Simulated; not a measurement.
# Ir(100) / 1 layer LiF / Ir(100): current against voltage

How does Ir(100) / 1 layer LiF / Ir(100) conduct as the bias rises, and where does the voltage fall?

Program: an electronic-structure code. Level of theory: plane-wave DFT, PBE+D3(BJ), PAW files; relaxation of a short slab with its lowest layers held; PAW set soft_1, in the first sound run; inputs show where later runs differ. Results are calculated unless marked as measured.

**1. The starting structure**

The cell holds 10 atoms: 8 Ir, 1 F and 1 Li. Cell: a = 2.715 Å, b = 2.715 Å, c = 32.318 Å, α = 90.0°, β = 90.0°, γ = 90.0°. It derives from LiF and Ir. Vacuum lies along c.

**2. Relaxing the junction's middle**

The distances at the junction aren't known in advance. A short slab of four layers a side finds them cheaply; its lowest layers are held. D3(BJ) dispersion is added in case the barrier binds weakly; it also acts between the metal's atoms, where it tends to overbind.

input.yaml reads:

```yaml
crystal:
  lattice:
    - [2.7148657757, 0.0, 0.0]
    - [0.0, 2.7148657757, 0.0]
    - [0.0, 0.0, 32.3182]
  atoms:
    - { symbol: Ir, position: [0.5, 0.5, 0.185653904] }
    - { symbol: Ir, position: [0.0, 0.0, 0.2450538706] }
    - { symbol: Ir, position: [0.5, 0.5, 0.3044538372] }
    - { symbol: Ir, position: [0.0, 0.0, 0.3638538037] }
    - { symbol: F, position: [0.0, 0.0, 0.453586524] }
    - { symbol: Li, position: [0.5, 0.5, 0.453586524] }
    - { symbol: Ir, position: [0.0, 0.0, 0.5433192443] }
    - { symbol: Ir, position: [0.5, 0.5, 0.6027192108] }
    - { symbol: Ir, position: [0.0, 0.0, 0.6621191774] }
    - { symbol: Ir, position: [0.5, 0.5, 0.721519144] }
kpoints:
  mp_grid: { grid: [9, 9, 1] }
hamiltonian:
  xc: pbe
  dispersion: d3bj
  pseudopotentials: { kind: paw, paw: { folder: soft_1 } }
scf:
  occupations: { method: fermi_dirac, width: 0.1 }
relax:
  f_tol: 0.03
  max_steps: 80
  constraints: [{ sites: [0, 1] }]
output:
  write_potential: true
  write_density: true
  volumetric_format: npy
```

The run is started by

```sh
> dft run input.yaml --threads 4 --pin off --max-ram 15360MiB --backend cpu --events-out ev --progress --plain --runs-dir out
```

Numbers of over 12 decimals in the logs are rounded to 6 here.

The log of the run:

```text
Warning: crystal.symmetry: narrowed to the stabiliser of the relax constraints — unitary ops 16 → 8; lowered at sites 0, 1, 8, 9 (the operations that carried what is held of a site onto what its image site leaves free; the constrained walk keeps no symmetry that its constraints do not admit)
Engine: dft, aarch64-unknown-linux-gnu
Pseudopotentials: kind: paw
Pseudopotential: Ir, paw, valence charge 17, recommended cutoff 420 eV (normal), soft_1/Ir.paw
Pseudopotential: F, paw, valence charge 7, recommended cutoff 420 eV (normal), soft_1/F.paw
Pseudopotential: Li, paw, valence charge 3, recommended cutoff 420 eV (normal), soft_1/Li.paw
Functional definition: PBE
  parameter kappa = 0.804
  parameter beta = 0.066725
  exchange = pbe_x(kappa = kappa, mu = beta*pi^2/3)
  correlation = pbe_c(beta = beta)
Crystal: 10 atoms, lattice volume = 238.201 Å³
Basis set: ecut = 420 eV, 4745 PW (Γ), exchange–correlation on 40×40×450 points (8 copies of the dense FFT grid, shifted against one another)
Bands: 88, of which v1, the nominal top of the filled ones, is band 73 counted from 1 (72 counted from 0)
Symmetry: 8 space group operations
k-points: 15 of 81
Non-local potential: Ir, projectors of the file, l = 0: 3, l = 1: 2, l = 2: 2, l = 3: 1
Non-local potential: F, projectors of the file, l = 0: 2, l = 1: 2, l = 2: 1
Non-local potential: Li, projectors of the file, l = 0: 3, l = 1: 2, l = 2: 1
PAW form: soft (Blöchl's): semilocal exchange-correlation on the pseudo side does not see the compensation charge
PAW one-centre angular grid: Ir, 590 points (default); XC on 64 Gauss nodes
PAW one-centre angular grid: F, 110 points (default); XC on 64 Gauss nodes
PAW one-centre angular grid: Li, 110 points (default); XC on 96 Gauss nodes
Initial density: superposition of atomic densities (neutral atoms: chi_scale 0, normalization atom)
Initial wavefunctions: pseudopotential atomic-orbital guess
Functional: x = pbe(κ = 0.804, μ = 0.219515), c = pbe(β = 0.066725)
SCF iter   1: F=—  HF=-96512.513348 eV  |F-HF|=—  |Δ(HF+E_count)|=         —  Δρ=5.28e-2  dr2=2.49e1  ethr=3.10e-3  ⟨swp⟩=7.7  Hψ=5536  notcnv=0  defer=8
preconditioner: auto → LDOS  [metal: Δε(μ)=0.002 eV  Ē_g=6.801 eV  σ=0.100 eV  W_gap=0.01  n_scr=68 (ndim 8)  ℏωp=21.2 eV  f_vac=0.360  D(μ)=11.73/eV (n_scr^D=106)  β→1.0]
SCF iter   2: F=—  HF=-96511.252066 eV  |F-HF|=—  |Δ(HF+E_count)|=    1.26e0  Δρ=4.35e-2  dr2=4.34e0  ethr=3.10e-3  ⟨swp⟩=3.2  Hψ=3153  notcnv=0  defer=23
SCF iter   3: F=—  HF=-96510.342712 eV  |F-HF|=—  |Δ(HF+E_count)|=   9.09e-1  Δρ=1.42e-2  dr2=8.03e-1  ethr=2.97e-3  ⟨swp⟩=3.0  Hψ=2464  notcnv=0  defer=24
SCF iter   4: F=—  HF=-96510.193748 eV  |F-HF|=—  |Δ(HF+E_count)|=   1.49e-1  Δρ=3.38e-3  dr2=3.25e-2  ethr=5.50e-4  ⟨swp⟩=2.1  Hψ=2283  notcnv=0  defer=24
SCF iter   5: F=—  HF=-96510.187562 eV  |F-HF|=—  |Δ(HF+E_count)|=   6.19e-3  Δρ=9.63e-4  dr2=7.92e-3  ethr=2.22e-5  ⟨swp⟩=3.1  Hψ=2236  notcnv=0  defer=24
SCF iter   6: F=—  HF=-96510.187850 eV  |F-HF|=—  |Δ(HF+E_count)|=   2.89e-4  Δρ=4.58e-4  dr2=8.51e-4  ethr=5.43e-6  ⟨swp⟩=1.8  Hψ=1771  notcnv=0  defer=24
SCF iter   7: F=—  HF=-96510.187860 eV  |F-HF|=—  |Δ(HF+E_count)|=   9.76e-6  Δρ=1.04e-4  dr2=7.16e-5  ethr=5.83e-7  ⟨swp⟩=2.1  Hψ=1959  notcnv=0  defer=24
SCF iter   8: F=-96510.187855 eV  HF=-96510.187860 eV  |F-HF|=4.96e-6  |Δ(HF+E_count)|=   1.08e-7  Δρ=2.76e-5  dr2=7.87e-6  ethr=1.54e-8  ⟨swp⟩=13.6  Hψ=13651  notcnv=0
SCF 1 converged in 8 iterations: F = -96510.187855 eV  dr2 = 7.87e-6
  greatest PAW one-centre occupation: 1.000 electrons in one spin orbital (limit 2), on the Ir atom at site 7 (counted from 0), in its partial waves of l = 0
relax step   1: F+E_penalty+E_count = -96510.18785516 eV  Δ(F+E_penalty+E_count) = +0.000e0 eV  max|allowed force component| = 8.055e-1 eV/Å  Δτ_max = 0.0000 Å  (8 SCF iters, dr2 threshold 2.25e-5 eV, accepted)
Initial density: handed on by an earlier stage of this run
Initial wavefunctions: those handed on with the density
iter 1 solved again at ethr=2.36e-3 eV; its pass at ethr=3.10e-3 eV (dr2=3.44e0 eV) is discarded
SCF iter   1: F=—  HF=-96510.273055 eV  |F-HF|=—  |Δ(HF+E_count)|=         —  Δρ=1.11e-2  dr2=3.44e0  ethr=2.36e-3  ⟨swp⟩=1.0  Hψ=5055  notcnv=0  defer=7
preconditioner: auto → LDOS  [metal: Δε(μ)=0.013 eV  Ē_g=7.043 eV  σ=0.100 eV  W_gap=0.03  n_scr=68 (ndim 8)  ℏωp=21.5 eV  f_vac=0.371  D(μ)=12.32/eV (n_scr^D=114)  β→1.0]
SCF iter   2: F=—  HF=-96510.251137 eV  |F-HF|=—  |Δ(HF+E_count)|=   2.19e-2  Δρ=4.67e-3  dr2=1.76e-1  ethr=2.36e-3  ⟨swp⟩=2.0  Hψ=1652  notcnv=0  defer=7
SCF iter   3: F=—  HF=-96510.226954 eV  |F-HF|=—  |Δ(HF+E_count)|=   2.42e-2  Δρ=2.19e-3  dr2=2.71e-2  ethr=1.20e-4  ⟨swp⟩=2.9  Hψ=2613  notcnv=0  defer=20
SCF iter   4: F=—  HF=-96510.220549 eV  |F-HF|=—  |Δ(HF+E_count)|=   6.40e-3  Δρ=5.34e-4  dr2=2.89e-3  ethr=1.86e-5  ⟨swp⟩=2.7  Hψ=2375  notcnv=0  defer=23
SCF iter   5: F=—  HF=-96510.220385 eV  |F-HF|=—  |Δ(HF+E_count)|=   1.64e-4  Δρ=2.36e-4  dr2=4.76e-4  ethr=1.98e-6  ⟨swp⟩=2.4  Hψ=1945  notcnv=0  defer=23
SCF iter   6: F=—  HF=-96510.220411 eV  |F-HF|=—  |Δ(HF+E_count)|=   2.65e-5  Δρ=8.25e-5  dr2=4.72e-5  ethr=3.26e-7  ⟨swp⟩=1.7  Hψ=1457  notcnv=0  defer=23
SCF iter   7: F=-96510.220414 eV  HF=-96510.220414 eV  |F-HF|=7.21e-7  |Δ(HF+E_count)|=   2.97e-6  Δρ=1.65e-5  dr2=1.88e-6  ethr=2.78e-8  ⟨swp⟩=13.7  Hψ=12743  notcnv=0
SCF 2 converged in 7 iterations: F = -96510.220414 eV  dr2 = 1.88e-6
  Residual-converged pass: ⟨swp⟩=1.1  Hψ=1381  notcnv=0  max |occ|·‖R‖ = 7.0e-9 eV (tolerance 1.0e-8 eV)  dr2=1.88e-6  dr2_onsite=1.70e-8  max |Δocc| = 4.9e-11
  greatest PAW one-centre occupation: 1.000 electrons in one spin orbital (limit 2), on the Ir atom at site 8 (counted from 0), in its partial waves of l = 0
relax step   2: F+E_penalty+E_count = -96510.22041368 eV  Δ(F+E_penalty+E_count) = -3.256e-2 eV  max|allowed force component| = 7.890e-1 eV/Å  Δτ_max = 0.1942 Å  (7 SCF iters, dr2 threshold 4.06e-5 eV, accepted)
iter 1 solved again at ethr=7.69e-4 eV; its pass at ethr=3.10e-3 eV (dr2=1.12e0 eV) is discarded
SCF iter   1: F=—  HF=-96510.346499 eV  |F-HF|=—  |Δ(HF+E_count)|=         —  Δρ=1.10e-2  dr2=1.12e0  ethr=7.69e-4  ⟨swp⟩=1.5  Hψ=4991  notcnv=0  defer=15
preconditioner: auto → LDOS  [metal: Δε(μ)=0.026 eV  Ē_g=6.962 eV  σ=0.100 eV  W_gap=0.07  n_scr=68 (ndim 8)  ℏωp=21.5 eV  f_vac=0.371  D(μ)=12.32/eV (n_scr^D=114)  β→1.0]
SCF iter   2: F=—  HF=-96510.315554 eV  |F-HF|=—  |Δ(HF+E_count)|=   3.09e-2  Δρ=3.59e-3  dr2=1.27e-1  ethr=7.69e-4  ⟨swp⟩=2.1  Hψ=1781  notcnv=0  defer=15
SCF iter   3: F=—  HF=-96510.311288 eV  |F-HF|=—  |Δ(HF+E_count)|=   4.27e-3  Δρ=2.51e-3  dr2=2.52e-2  ethr=8.67e-5  ⟨swp⟩=2.3  Hψ=2420  notcnv=0  defer=20
SCF iter   4: F=—  HF=-96510.305028 eV  |F-HF|=—  |Δ(HF+E_count)|=   6.26e-3  Δρ=6.30e-4  dr2=2.41e-3  ethr=1.73e-5  ⟨swp⟩=2.9  Hψ=2442  notcnv=0  defer=20
SCF iter   5: F=—  HF=-96510.304745 eV  |F-HF|=—  |Δ(HF+E_count)|=   2.83e-4  Δρ=2.61e-4  dr2=1.92e-4  ethr=1.65e-6  ⟨swp⟩=2.5  Hψ=2094  notcnv=0  defer=20
SCF iter   6: F=-96510.304744 eV  HF=-96510.304766 eV  |F-HF|=2.14e-5  |Δ(HF+E_count)|=   2.02e-5  Δρ=7.92e-5  dr2=3.25e-5  ethr=2.66e-8  ⟨swp⟩=12.5  Hψ=13658  notcnv=0
SCF 3 converged in 6 iterations: F = -96510.304744 eV  dr2 = 3.25e-5
  greatest PAW one-centre occupation: 1.000 electrons in one spin orbital (limit 2), on the Ir atom at site 2 (counted from 0), in its partial waves of l = 0
relax step   3: F+E_penalty+E_count = -96510.30474413 eV  Δ(F+E_penalty+E_count) = -8.433e-2 eV  max|allowed force component| = 1.482e-1 eV/Å  Δτ_max = 0.1910 Å  (6 SCF iters, dr2 threshold 3.89e-5 eV, accepted)
[...]
relax step   4: F+E_penalty+E_count = -96510.33220371 eV  Δ(F+E_penalty+E_count) = -2.746e-2 eV  max|allowed force component| = 8.350e-2 eV/Å  Δτ_max = 0.1923 Å  (8 SCF iters, dr2 threshold 1.37e-6 eV, accepted)
[...]
relax step   5: F+E_penalty+E_count = -96510.35042884 eV  Δ(F+E_penalty+E_count) = -1.823e-2 eV  max|allowed force component| = 4.587e-2 eV/Å  Δτ_max = 0.1952 Å  (9 SCF iters, accepted)
[...]
relax step   6: F+E_penalty+E_count = -96510.35250809 eV  Δ(F+E_penalty+E_count) = -2.079e-3 eV  max|allowed force component| = 1.279e-2 eV/Å  Δτ_max = 0.1257 Å  (8 SCF iters, accepted)
SCF iter   1: F=—  HF=-96510.355470 eV  |F-HF|=—  |Δ(HF+E_count)|=         —  Δρ=2.55e-3  dr2=7.43e-2  ethr=6.76e-4  ⟨swp⟩=3.8  Hψ=2531  notcnv=0  defer=25
preconditioner: auto → LDOS  [metal: Δε(μ)=0.038 eV  Ē_g=7.092 eV  σ=0.100 eV  W_gap=0.10  n_scr=68 (ndim 8)  ℏωp=21.5 eV  f_vac=0.385  D(μ)=11.96/eV (n_scr^D=106)  β→1.0]
SCF iter   2: F=—  HF=-96510.353614 eV  |F-HF|=—  |Δ(HF+E_count)|=   1.86e-3  Δρ=7.96e-4  dr2=1.06e-2  ethr=5.09e-5  ⟨swp⟩=2.0  Hψ=2021  notcnv=0  defer=25
SCF iter   3: F=—  HF=-96510.353505 eV  |F-HF|=—  |Δ(HF+E_count)|=   1.09e-4  Δρ=6.95e-4  dr2=2.16e-3  ethr=7.25e-6  ⟨swp⟩=2.2  Hψ=2308  notcnv=0  defer=25
SCF iter   4: F=—  HF=-96510.352964 eV  |F-HF|=—  |Δ(HF+E_count)|=   5.41e-4  Δρ=1.43e-4  dr2=1.18e-4  ethr=1.48e-6  ⟨swp⟩=3.0  Hψ=2712  notcnv=0  defer=25
SCF iter   5: F=—  HF=-96510.352954 eV  |F-HF|=—  |Δ(HF+E_count)|=   9.89e-6  Δρ=5.96e-5  dr2=2.13e-5  ethr=8.11e-8  ⟨swp⟩=2.7  Hψ=2221  notcnv=0  defer=25
SCF iter   6: F=—  HF=-96510.352866 eV  |F-HF|=—  |Δ(HF+E_count)|=   8.80e-5  Δρ=2.05e-5  dr2=2.99e-6  ethr=1.46e-8  ⟨swp⟩=2.0  Hψ=1749  notcnv=0  defer=25
SCF iter   7: F=-96510.352866 eV  HF=-96510.352866 eV  |F-HF|=5.59e-9  |Δ(HF+E_count)|=   3.07e-7  Δρ=3.79e-6  dr2=6.80e-8  ethr=6.85e-11  ⟨swp⟩=10.7  Hψ=11472  notcnv=0
SCF 7 converged in 7 iterations: F = -96510.352866 eV  dr2 = 6.80e-8
relax step   7: F+E_penalty+E_count = -96510.35286614 eV  Δ(F+E_penalty+E_count) = -3.581e-4 eV  max|allowed force component| = 1.477e-2 eV/Å  Δτ_max = 0.0329 Å  (7 SCF iters, accepted)
NSCF: frozen V_eff on 15 k-points
the band table was solved once a step of the walk had ended and its energy, with any forces and stress, was formed, with the checks that follow a solve (6759 applications of the Hamiltonian). They found nothing against the state; the energy, forces and stress were not computed again (output.eigenvalues in the input reference)
WARN: The output density's exchange-correlation potential varies sharply where the density is thin. Do not read a vacuum level from v_tot or v_xc, or from such a field of the output density. On a cell that repeats whose density bears no net charge and no dipole along the vacuum's axis use v_es (v_loc + v_h of the components); under efield.dipole_correction with no amplitude use v_es + v_field, which holds any externa [...]
SCF converged after 7 iterations
Free energy (F): -96510.352866 eV
Harris-Foulkes:  -96510.352866 eV  (|F-HF|=5.59e-9)
Internal energy: -96509.970432 eV  (E = F + TS)
E sigma→0 (E₀):  -96510.161649 eV
Entropy (-TS):   -0.382434 eV (-38.243 meV/atom)
Fermi energy:    10.043919 eV
--- Per-component energies (eV) ---
  E_band       = -2817.890336
  E_kinetic    = 4530.369365
  E_local      = -235093.926181  (includes V_loc(G=0)·N_el)
  E_nonlocal   = 1589.374638
  E_hartree    = 115324.880880
  E_xc         = -1923.346076
  E_vxc        = -2157.452670  (∫ρ·V_xc dr)
  E_paw        = -74351.129912  (= ΣΔE_a)
  E_vpaw       = -2336.027709  (= ΣTr[D̂ρ^β])
  E_aug_tail   = 0.003773  (compensation charges beyond the density's cutoff)
  E_ewald      = 93418.768949
  E_disp       = -4.965868  (pairwise vdW)
  E_smearing   = -0.382434  (= −TS)
  E_closure    = 0.000000  (closes the sum)
  Σ components = -96510.352866   (vs F -96510.352866, Δ=0.00e0)
--- Forces (eV/Å), atoms counted from 1 ---
  atom   1  Ir     0.00000000     0.00000000     0.79079077
  atom   2  Ir    -0.00000000     0.00000000    -0.79326833
  atom   3  Ir    -0.00000000     0.00000000    -0.00193167
  atom   4  Ir     0.00000000    -0.00000000     0.00334354
  atom   5  F     -0.00000000    -0.00000000    -0.01044890
  atom   6  Li     0.00000000    -0.00000000     0.01476955
  atom   7  Ir     0.00000000    -0.00000000     0.00116817
  atom   8  Ir    -0.00000000     0.00000000    -0.01203897
  atom   9  Ir     0.00000000     0.00000000     0.00929252
  atom  10  Ir    -0.00000000    -0.00000000    -0.00154834
  max |Σ_I F_I| component: 1.28e-4 eV/Å
--- Band table (eV; the first three rows and the last of 15) ---
  k-point 0: bands = [... 69 lower, 9.7177, 9.8759, 9.8759, 9.8853, 9.8979, 9.8979, 10.0630, 10.7172, ... 11 higher]
  k-point 1: bands = [... 69 lower, 8.9922, 9.0120, 9.1920, 9.3241, 9.8490, 10.2054, 10.3181, 10.3561, ... 11 higher]
  k-point 2: bands = [... 69 lower, 8.9096, 9.0631, 9.0950, 9.3633, 9.9088, 9.9333, 10.1111, 10.1418, ... 11 higher]
  k-point 14: bands = [... 69 lower, 10.7983, 10.8266, 11.1861, 11.2416, 11.6646, 11.7071, 11.8961, 11.9509, ... 11 higher]
--- Relaxed structure (7 steps of the walk, 7 accepted, 0 SCFs on fresh bases) ---
  F+E_penalty+E_count = -96510.35286614 eV   max|allowed force component| = 1.477e-2 eV/Å
  atoms:
    - { symbol: Ir, position: [0.5, 0.5, 0.185654] }
    - { symbol: Ir, position: [0.0, 0.0, 0.245054] }
    - { symbol: Ir, position: [0.5, 0.5, 0.305003] }
    - { symbol: Ir, position: [-3.755699696652587e-18, 0.0, 0.362230] }
    - { symbol: F, position: [-2.4537333459642977e-17, 0, 0.442977] }
    - { symbol: Li, position: [0.5, 0.5, 0.442759] }
    - { symbol: Ir, position: [-4.4195160475457676e-17, 0, 0.524211] }
    - { symbol: Ir, position: [0.5, 0.5, 0.581315] }
    - { symbol: Ir, position: [-4.6736445148947196e-17, 0, 0.641912] }
    - { symbol: Ir, position: [0.5, 0.5, 0.698811] }
```

Wall time 65 s (4 threads of Arm Neoverse V1, shared host); peak memory 0.85 GiB; 4.3 min of CPU time.

This run has no spin polarisation, although Ir can carry a moment.

Relaxation path:

| step | energy less that of the first step (eV) | largest force component (eV/Å) |
| --- | --- | --- |
| 1 | 0.0000 | 0.8055 |
| 2 | -0.0326 | 0.7890 |
| 3 | -0.1169 | 0.1482 |
| 4 | -0.1443 | 0.0835 |
| 5 | -0.1626 | 0.0459 |
| 6 | -0.1647 | 0.0128 |
| 7 | -0.1650 | 0.0148 |

The atoms that moved most (Å):

| atom | dx | dy | dz | length |
| --- | --- | --- | --- | --- |
| Ir10 | 0.000 | 0.000 | -0.734 | 0.734 |
| Ir8 | 0.000 | 0.000 | -0.692 | 0.692 |
| Ir9 | 0.000 | 0.000 | -0.653 | 0.653 |
| Ir7 | 0.000 | 0.000 | -0.618 | 0.618 |
| Li6 | 0.000 | 0.000 | -0.350 | 0.350 |
| F5 | 0.000 | 0.000 | -0.343 | 0.343 |
| Ir4 | 0.000 | 0.000 | -0.052 | 0.052 |
| Ir3 | 0.000 | 0.000 | 0.018 | 0.018 |

Numbers from this step:

```
free energy             : -96510.3529 eV
energy at zero smearing : -96510.1616 eV
Fermi energy            : 10.04 eV
```

The largest force component on a free atom ends at 0.015 eV/Å, under the tolerance of 0.03, after 7 steps.

(Part 1 of 2 ends here.)

[Logs are printed without paths, hosts, clocks, repeated set-up lines and the standing remarks that a program may print on its own settings, such as how far it seeks lower states.]

[Hosts, paths, dates, database ids (printed as entryN), source tags and the programs' standing remarks are cut or masked in the printed files.]
